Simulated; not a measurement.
# One crystal, many levels of theory: MoSi2N4/MoSi2N4 (MoSi2N4 type bilayer)

What gap does each level of theory give for MoSi2N4/MoSi2N4 (MoSi2N4 type bilayer), and in what time?

Calculated with an electronic-structure code; density functionals, hybrids and G0W0, plane waves, PAW.

## 1. The structure

The cell holds 14 atoms: 2 Mo, 8 N and 4 Si. Cell: a = 2.893 Å, b = 2.893 Å, c = 57.900 Å, α = 90.0°, β = 90.0°, γ = 120.0°. Regions: layer 1 (MoSi2N4), 7 atoms (1 Mo, 4 N and 2 Si); layer 2 (MoSi2N4), 7 atoms (1 Mo, 4 N and 2 Si). Vacuum lies along c.

Coordinates:

```cif
data_structure
_symmetry_space_group_name_H-M 'P 1'
_symmetry_Int_Tables_number 1
_cell_length_a 2.8930
_cell_length_b 2.8930
_cell_length_c 57.9000
_cell_angle_alpha 90.000
_cell_angle_beta 90.000
_cell_angle_gamma 120.000
_cell_volume 419.68
loop_
_atom_site_label
_atom_site_type_symbol
_atom_site_fract_x
_atom_site_fract_y
_atom_site_fract_z
_atom_site_occupancy
Mo1 Mo 0.00000 0.00000 0.41072 1
N2 N 0.33333 0.66667 0.43219 1
N3 N 0.33333 0.66667 0.38924 1
Si4 Si 0.33333 0.66667 0.46222 1
Si5 Si 0.33333 0.66667 0.35919 1
N6 N 0.66667 0.33333 0.47101 1
N7 N 0.66667 0.33333 0.35037 1
Mo8 Mo 0.33333 0.66667 0.58928 1
N9 N 0.00000 0.00000 0.61076 1
N10 N 0.00000 0.00000 0.56781 1
Si11 Si 0.00000 0.00000 0.64081 1
Si12 Si 0.00000 0.00000 0.53778 1
N13 N 0.66667 0.33333 0.64963 1
N14 N 0.66667 0.33333 0.52899 1
```

The structure was relaxed with PBE-D3(BJ). At the settings of the band run the largest force is still 0.13 eV/Å. The runs that relaxed it are not among those shown. The Coulomb interaction is cut off across the vacuum.

The logs state that the PAW files were generated under PBE.

## 2. PBE on the 9×9×1 mesh

Levels along a band path and on the mesh show where this functional puts the band edges.

This step: DFT, PBE, plane waves, PAW; PAW set soft_1.

The input, input.yaml:

```yaml
crystal:
  lattice:
    - [2.8930289679, 0.0, 0.0]
    - [-1.4465144839, 2.5054365801, 0.0]
    - [0.0, 0.0, 57.9]
  atoms:
    - { symbol: Mo, position: [0.0, 0.0, 0.4107182548] }
    - { symbol: "N", position: [0.3333333333, 0.6666666667, 0.4321850599] }
    - { symbol: "N", position: [0.3333333333, 0.6666666667, 0.3892432908] }
    - { symbol: Si, position: [0.3333333333, 0.6666666667, 0.4622225449] }
    - { symbol: Si, position: [0.3333333333, 0.6666666667, 0.3591929791] }
    - { symbol: "N", position: [0.6666666667, 0.3333333333, 0.4710100508] }
    - { symbol: "N", position: [0.6666666667, 0.3333333333, 0.3503666239] }
    - { symbol: Mo, position: [0.3333333333, 0.6666666667, 0.5892817452] }
    - { symbol: "N", position: [0.0, 0.0, 0.6107567092] }
    - { symbol: "N", position: [0.0, 0.0, 0.5678149401] }
    - { symbol: Si, position: [0.0, 0.0, 0.6408070209] }
    - { symbol: Si, position: [0.0, 0.0, 0.5377774551] }
    - { symbol: "N", position: [0.6666666667, 0.3333333333, 0.6496333761] }
    - { symbol: "N", position: [0.6666666667, 0.3333333333, 0.5289899492] }
  periodic: [true, true, false]
kpoints:
  mp_grid: { grid: [9, 9, 1] }
  band_path:
    path:
      - [0, 0, 0]
      - [0.5, 0, 0]
      - [0.3333333333333, 0.3333333333333, 0]
      - [0, 0, 0]
    npoints: 10
hamiltonian:
  xc: pbe
  pseudopotentials: { kind: paw, paw: { folder: soft_1 } }
scf:
  occupations: { method: fermi_dirac, width: 0.02 }
  n_extra_bands: 8
output:
  eigenvalues: true
  forces: true
  stress: true
  write_density: true
  write_potential: true
  elf: true
  volumetric_format: npy
```

Command:

```
$ dft run input.yaml --threads 8 --pin off --max-ram 17510MiB --backend cpu --events-out ev --progress --plain --runs-dir out
```

Numbers of over 12 decimals in the logs are rounded to 6 here.

Log:

```text
scf.n_extra_bands = 8 over 42 filled bands (N_el = 84.0): the run solves 50 bands
Engine: dft, aarch64-unknown-linux-gnu
Pseudopotentials: kind: paw
Pseudopotential: Mo, paw, valence charge 14, recommended cutoff 420 eV (normal), soft_1/Mo.paw
Pseudopotential: N, paw, valence charge 5, recommended cutoff 420 eV (normal), soft_1/N.paw
Pseudopotential: Si, paw, valence charge 4, recommended cutoff 420 eV (normal), soft_1/Si.paw
Functional definition: PBE
  parameter kappa = 0.804
  parameter beta = 0.066725
  exchange = pbe_x(kappa = kappa, mu = beta*pi^2/3)
  correlation = pbe_c(beta = beta)
Crystal: 14 atoms, lattice volume = 419.677 Å³
Basis set: ecut = 420 eV, 8173 PW (Γ), exchange–correlation on 40×40×800 points (8 copies of the dense FFT grid, shifted against one another)
Bands: 50, of which v1, the nominal top of the filled ones, is band 42 counted from 1 (41 counted from 0)
Symmetry: 12 space group operations
Space group: P-3m1 (ITA 164), of the structure as read, at distance tolerance 7.5e-5 Å
k-points: 12 of 81
Non-local potential: Mo, projectors of the file, l = 0: 3, l = 1: 2, l = 2: 2, l = 3: 1
Non-local potential: N, projectors of the file, l = 0: 2, l = 1: 2, l = 2: 1
Non-local potential: Si, projectors of the file, l = 0: 2, l = 1: 2, l = 2: 1
PAW form: soft (Blöchl's): semilocal exchange-correlation on the pseudo side does not see the compensation charge
PAW one-centre angular grid: Mo, 590 points (default); XC on 64 Gauss nodes
PAW one-centre angular grid: N, 110 points (default); XC on 64 Gauss nodes
PAW one-centre angular grid: Si, 110 points (default); XC on 64 Gauss nodes
Initial density: superposition of atomic densities (neutral atoms: chi_scale 0, normalization atom)
Initial wavefunctions: pseudopotential atomic-orbital guess
Functional: x = pbe(κ = 0.804, μ = 0.219515), c = pbe(β = 0.066725)
SCF iter   1: F=—  HF=-15559.695575 eV  |F-HF|=—  |Δ(HF+E_count)|=         —  Δρ=1.21e-1  dr2=7.32e1  ethr=3.10e-3  ⟨swp⟩=14.2  Hψ=4669  notcnv=0
preconditioner: auto → Resta (q_TF=auto, 2.087 Å⁻¹)  ε∞=2.3  [insulator: Δε(μ)=1.972 eV  Ē_g=12.978 eV  σ=0.020 eV  W_gap=1.00  n_scr=38 (ndim 8)  ℏωp=14.9 eV  f_vac=0.639  D(μ)=0.00/eV (n_scr^D=0)  ε∞_Penn≈2.3  vacuum switching on, ρ_ref=1.2e-2 e/Å³]
SCF iter   2: F=—  HF=-15544.291026 eV  |F-HF|=—  |Δ(HF+E_count)|=    1.54e1  Δρ=6.79e-2  dr2=2.85e1  ethr=3.10e-3  ⟨swp⟩=6.9  Hψ=2506  notcnv=0  defer=22
SCF iter   3: F=—  HF=-15540.629765 eV  |F-HF|=—  |Δ(HF+E_count)|=    3.66e0  Δρ=2.52e-2  dr2=2.73e0  ethr=3.10e-3  ⟨swp⟩=5.2  Hψ=1733  notcnv=0  defer=28
SCF iter   4: F=—  HF=-15540.155807 eV  |F-HF|=—  |Δ(HF+E_count)|=   4.74e-1  Δρ=1.09e-2  dr2=3.04e-1  ethr=3.10e-3  ⟨swp⟩=3.1  Hψ=906  notcnv=0  defer=30
SCF iter   5: F=—  HF=-15540.209411 eV  |F-HF|=—  |Δ(HF+E_count)|=   5.36e-2  Δρ=5.07e-3  dr2=1.49e-1  ethr=3.62e-4  ⟨swp⟩=3.6  Hψ=1337  notcnv=0  defer=30
SCF iter   6: F=—  HF=-15540.183816 eV  |F-HF|=—  |Δ(HF+E_count)|=   2.56e-2  Δρ=1.86e-3  dr2=1.78e-2  ethr=1.78e-4  ⟨swp⟩=3.4  Hψ=1137  notcnv=0  defer=30
SCF iter   7: F=—  HF=-15540.185442 eV  |F-HF|=—  |Δ(HF+E_count)|=   1.63e-3  Δρ=9.40e-4  dr2=1.83e-2  ethr=2.12e-5  ⟨swp⟩=3.9  Hψ=1623  notcnv=0  defer=30
SCF iter   8: F=—  HF=-15540.183453 eV  |F-HF|=—  |Δ(HF+E_count)|=   1.99e-3  Δρ=3.80e-4  dr2=4.83e-4  ethr=2.12e-5  ⟨swp⟩=4.3  Hψ=964  notcnv=0  defer=30
SCF iter   9: F=—  HF=-15540.183482 eV  |F-HF|=—  |Δ(HF+E_count)|=   2.93e-5  Δρ=1.40e-4  dr2=1.79e-4  ethr=5.75e-7  ⟨swp⟩=3.3  Hψ=1470  notcnv=0  defer=30
SCF iter  10: F=—  HF=-15540.183467 eV  |F-HF|=—  |Δ(HF+E_count)|=   1.47e-5  Δρ=4.81e-5  dr2=9.12e-6  ethr=2.13e-7  ⟨swp⟩=3.4  Hψ=1203  notcnv=0  defer=30
SCF iter  11: F=—  HF=-15540.183444 eV  |F-HF|=—  |Δ(HF+E_count)|=   2.36e-5  Δρ=2.71e-5  dr2=3.58e-6  ethr=1.09e-8  ⟨swp⟩=3.5  Hψ=1469  notcnv=0  defer=30
SCF iter  12: F=—  HF=-15540.183443 eV  |F-HF|=—  |Δ(HF+E_count)|=   5.03e-7  Δρ=1.17e-5  dr2=5.45e-7  ethr=4.26e-9  ⟨swp⟩=2.8  Hψ=1049  notcnv=0  defer=30
SCF iter  13: F=-15540.183443 eV  HF=-15540.183443 eV  |F-HF|=2.87e-8  |Δ(HF+E_count)|=   3.77e-8  Δρ=3.20e-6  dr2=4.27e-8  ethr=1.19e-10  ⟨swp⟩=31.9  Hψ=8505  notcnv=0
SCF 1 converged in 13 iterations: F = -15540.183443 eV  dr2 = 4.27e-8
[...]
NSCF: frozen V_eff on 31 k-points
WARN: The output density's exchange-correlation potential varies sharply where the density is thin. Do not read a vacuum level from v_tot or v_xc, or from such a field of the output density. On a cell that repeats whose density bears no net charge and no dipole along the vacuum's axis use v_es (v_loc + v_h of the components); under efield.dipole_correction with no amplitude use v_es + v_field, which holds any externa [...]
SCF converged after 13 iterations
Free energy (F): -15540.183443 eV
Harris-Foulkes:  -15540.183443 eV  (|F-HF|=2.87e-8)
Internal energy: -15540.183443 eV  (E = F + TS)
E sigma→0 (E₀):  -15540.183443 eV
Fermi energy:    -4.483666 eV
--- Per-component energies (eV) ---
  E_band       = -1629.436522
  E_kinetic    = 2075.249725
  E_local      = -708143.369799  (includes V_loc(G=0)·N_el)
  E_nonlocal   = 656.477888
  E_hartree    = 352758.348975
  E_xc         = -1064.068813
  E_vxc        = -1247.011088  (∫ρ·V_xc dr)
  E_paw        = -9494.513904  (= ΣΔE_a)
  E_vpaw       = -487.481232  (= ΣTr[D̂ρ^β])
  E_aug_tail   = 0.007247  (compensation charges beyond the density's cutoff)
  E_ewald      = 347671.685239
  E_smearing   = -0.000000  (= −TS)
  E_closure    = 0.000000  (closes the sum)
  Σ components = -15540.183443   (vs F -15540.183443, Δ=0.00e0)
--- Forces (eV/Å), atoms counted from 1 ---
  atom   1  Mo     0.00000000    -0.00000000    -0.01308354
  atom   2  N      0.00000000    -0.00000000     0.01107706
  atom   3  N      0.00000000    -0.00000000    -0.01831858
  atom   4  Si     0.00000000    -0.00000000     0.04529207
  atom   5  Si     0.00000000     0.00000000    -0.12978776
  atom   6  N     -0.00000000     0.00000000     0.02551685
  atom   7  N      0.00000000     0.00000000    -0.06780356
  atom   8  Mo    -0.00000000     0.00000000     0.01308354
  atom   9  N     -0.00000000     0.00000000     0.01831858
  atom  10  N     -0.00000000     0.00000000    -0.01107706
  atom  11  Si    -0.00000000     0.00000000     0.12978776
  atom  12  Si    -0.00000000     0.00000000    -0.04529207
  atom  13  N     -0.00000000    -0.00000000     0.06780356
  atom  14  N      0.00000000    -0.00000000    -0.02551685
  max |Σ_I F_I| component: 4.16e-17 eV/Å
--- 2D stress c σ (N/m, compression-positive) ---
        8.892815       0.000000       0.000000
        0.000000       8.892815       0.000000
        0.000000       0.000000       0.000000
  P = ½ c Tr σ = 8.8928 N/m
--- Band table (eV; the first three rows and the last of 12) ---
  k-point 0: bands = [... 38 lower, -7.8437, -7.5412, -5.4083, -5.3447, -2.5612, -2.5612, -2.5611, -2.5611, ... 4 higher]
  k-point 1: bands = [... 38 lower, -7.5778, -7.4159, -5.6444, -5.6164, -2.7568, -2.6972, -2.6024, -2.6021, ... 4 higher]
  k-point 2: bands = [... 38 lower, -7.7141, -7.5256, -6.3475, -6.3391, -2.6696, -2.6535, -2.6530, -2.6069, ... 4 higher]
  k-point 11: bands = [... 38 lower, -7.6647, -7.4881, -5.7112, -5.6869, -3.5957, -3.5957, -1.2826, -1.2826, ... 4 higher]
```

Elapsed: 7.2 s, on 8 threads of Arm Neoverse V2, shared host; peak memory 1.4 GiB.

Reading the cycles: dr2 is the Hartree energy of the density residual (eV), the measure of convergence; HF is the Harris–Foulkes estimate of the energy, which meets the free energy F at convergence.

Numbers from this step:

| Quantity | Value |
| --- | --- |
| filled bands | 42 |
| gap | 1.749 eV |
| valence top at | Γ |
| conduction bottom at | K |
| least direct gap | 2.091 eV |
| cell height | 57.9 Å |
| thickness between outer atoms | 17.33 Å |
| ionisation potential (top face) | 5.344 eV |
| electron affinity (top face) | 3.595 eV |

Over mesh and path the gap is 1.749 eV, from k = Γ to k = (0.333, 0.333, 0.000). The least direct gap found is 2.091 eV, at k = (0.333, 0.333, 0.000). The program's warnings for this run: xc potential rough in thin density.

## 3. PBE+SOC on the 9×9×1 mesh

This run has two-component orbitals with spin-orbit coupling.

This step: DFT, PBE with spin-orbit coupling, plane waves, PAW; PAW set soft_1.

Edit input.yaml of step 2 so:

```diff
@@ -24,14 +24,13 @@
   band_path:
-    path:
-      - [0, 0, 0]
-      - [0.5, 0, 0]
-      - [0.3333333333333, 0.3333333333333, 0]
-      - [0, 0, 0]
-    npoints: 10
+    path: [[0.0, 0.0, 0.0], [0.5, 0.0, 0.0], [0.3333333333, 0.3333333333, 0.0]]
+    npoints: 1
 hamiltonian:
   xc: pbe
-  pseudopotentials: { kind: paw, paw: { folder: soft_1 } }
+  pseudopotentials: { kind: paw_fr, paw: { folder: soft_1 } }
 scf:
-  occupations: { method: fermi_dirac, width: 0.02 }
-  n_extra_bands: 8
+  occupations: { method: fixed }
+  n_extra_bands: 16
+magnetization:
+  noncollinear: true
+  spin_orbit: true
 output:
@@ -40,5 +39 @@
   stress: true
-  write_density: true
-  write_potential: true
-  elf: true
-  volumetric_format: npy
```

Log:

```text
[...]
non-collinear run that drives no moment, with spin-orbit: no starting moment large enough to seed its density (crystal.atoms[].spin), no starting occupations that ask for one, no magnetisation constraint and no magnetic field, so the semilocal B_xc is pinned to zero
Crystal: 14 atoms, lattice volume = 419.677 Å³
Basis set: ecut = 420 eV, 8173 PW (Γ), exchange–correlation on 40×40×800 points (8 copies of the dense FFT grid, shifted against one another)
Bands: 100, of which v1, the nominal top of the filled ones, is band 84 counted from 1 (83 counted from 0)
Symmetry: 12 space group operations + 12 with time reversal
[...]
k-points: 12 of 81
Projection manifold: j_resolved (fully-relativistic pseudo-atomic orbitals)
[...]
atom  10  N     -0.00000000     0.00000000    -0.01097444
  atom  11  Si    -0.00000000     0.00000000     0.12957687
  atom  12  Si    -0.00000000     0.00000000    -0.04509700
  atom  13  N      0.00000000     0.00000000     0.06771284
  atom  14  N      0.00000000    -0.00000000    -0.02542780
  max |Σ_I F_I| component: 6.94e-17 eV/Å
--- 2D stress c σ (N/m, compression-positive) ---
        8.881992       0.000000       0.000000
        0.000000       8.881992       0.000000
        0.000000       0.000000       0.000000
  P = ½ c Tr σ = 8.8820 N/m
--- Band table (eV; the first three rows and the last of 12) ---
  k-point 0: bands = [... 80 lower, -5.4079, -5.4079, -5.3444, -5.3444, -2.6102, -2.6102, -2.6101, -2.6101, ... 12 higher]
  k-point 1: bands = [... 80 lower, -5.6439, -5.6439, -5.6159, -5.6159, -2.7710, -2.7710, -2.7177, -2.7177, ... 12 higher]
  k-point 2: bands = [... 80 lower, -6.3464, -6.3464, -6.3381, -6.3381, -2.7081, -2.7081, -2.6814, -2.6814, ... 12 higher]
  k-point 11: bands = [... 80 lower, -5.7640, -5.7640, -5.6325, -5.6325, -3.5981, -3.5981, -3.5953, -3.5953, ... 12 higher]
[key lines of the parts left out:]
SCF converged after 12 iterations
Magnetization: |M| = 0.0000 μB,  M = (+0.0000, +0.0000, +0.0000) μB
Free energy (F): -15542.532755 eV
Fermi energy:    -5.344391 eV
```

Elapsed: 35 s, on 8 threads; peak memory 4.8 GiB; 4.5 min of CPU time.

This step gave:

```
gap                             : 1.746 eV
valence top at                  : Γ
conduction bottom at            : K
least direct gap                : 2.034 eV
cell height                     : 57.9 Å
thickness between outer atoms   : 17.33 Å
ionisation potential (top face) : 5.344 eV
electron affinity (top face)    : 3.598 eV
```

Over mesh and listed points the gap is 1.746 eV, from k = Γ to k = (0.333, 0.333, 0.000). The least direct gap found is 2.034 eV, at k = (0.333, 0.333, 0.000). PBE+SOC against PBE: 1.746 − 1.749 = −0.003 eV, with the same mesh, set of files (read in its fully relativistic form for the spin-orbit run) and cutoff, and both edges at the same k points. The spin-orbit run sees mesh and listed points alone, so its gap is an upper bound: the coupling can move an edge off these points, and the change over the zone, its sign included where it is small, is not known.

## 4. HSE06 on the 6×6×1 mesh

HSE06 mixes in a quarter of exact exchange at short range.

This step: DFT, HSE06, plane waves, PAW; PAW set soft_1.

Edit input.yaml of step 3 so:

```diff
@@ -22,3 +22,3 @@
 kpoints:
-  mp_grid: { grid: [9, 9, 1] }
+  mp_grid: { grid: [6, 6, 1] }
   band_path:
@@ -27,13 +27,12 @@
 hamiltonian:
-  xc: pbe
-  pseudopotentials: { kind: paw_fr, paw: { folder: soft_1 } }
+  xc: hse06
+  pseudopotentials: { kind: paw, paw: { folder: soft_1 } }
 scf:
   occupations: { method: fixed }
-  n_extra_bands: 16
-magnetization:
-  noncollinear: true
-  spin_orbit: true
+  n_extra_bands: 8
 output:
   eigenvalues: true
-  forces: true
-  stress: true
+  write_density: true
+  write_potential: true
+  elf: true
+  volumetric_format: npy
```

Log:

```text
[...]
davidson cushion auto → on  (no smearing: the cushion is to keep the highest requested band from converging to the state above it; pin scf.eigensolver.cushion to override)
Crystal: 14 atoms, lattice volume = 419.677 Å³
Basis set: ecut = 420 eV, 8173 PW (Γ)
Bands: 50, of which v1, the nominal top of the filled ones, is band 42 counted from 1 (41 counted from 0)
Symmetry: 12 space group operations
[...]
k-points: 7 of 36
[...]
k-point 0: bands = [... 38 lower, -8.8021, -8.4942, -6.0014, -5.9415, -2.2587, -2.2587, -2.2586, -2.2586, ... 4 higher]
  k-point 1: bands = [... 38 lower, -8.5773, -8.4198, -6.6495, -6.6381, -2.4686, -2.3984, -2.3551, -2.3546, ... 4 higher]
  k-point 2: bands = [... 38 lower, -8.6160, -8.3852, -7.3704, -7.3369, -2.2518, -2.2511, -2.2253, -2.1964, ... 4 higher]
  k-point 6: bands = [... 38 lower, -8.6594, -8.4654, -6.2399, -6.2192, -3.6299, -3.6299, -0.8282, -0.8282, ... 4 higher]
  the weakly bound empty levels are not read free of the cell's end (exact_exchange)
[key lines of the parts left out:]
Free energy (F): -15545.811163 eV
Fermi energy:    -5.941473 eV
```

It took 66 s on 8 threads; peak memory 7.1 GiB; 7.9 min of CPU time.

Numbers from this step:

```
gap                             : 2.312 eV
valence top at                  : Γ
conduction bottom at            : K
least direct gap                : 2.589 eV
ionisation potential (top face) : 5.941 eV
electron affinity (top face)    : 3.630 eV
exact-exchange fraction         : 0.25
```

Over mesh and listed points the gap is 2.312 eV, from k = Γ to k = (0.333, 0.333, 0.000). The least direct gap found is 2.589 eV, at k = (0.333, 0.333, 0.000). HSE06 against PBE: 2.312 − 1.749 = +0.563 eV. The runs also differ in mesh (9×9×1 and 6×6×1), so how much of this comes from the functional alone is not known. The program's warnings for this run: metallic iterate; xc potential rough in thin density.

(Continued in part 2 of 2.)

[Paths, hosts, dates, memory and timing lines, banners, echoed tables and standing remarks are left out of the program output.]

[Logs are printed without paths, hosts, clocks, repeated set-up lines and the standing remarks that a program may print on its own settings, such as how far it seeks lower states.]

[Runs of the session that timed out or met a known fault of the program may be left out.]

[Cells called generated may have been cut or substituted from an entry of the Crystallography Open Database or the Materials Project.]

[Hosts, paths, dates, database ids (printed as entryN), source tags and the programs' standing remarks are cut or masked in the printed files.]
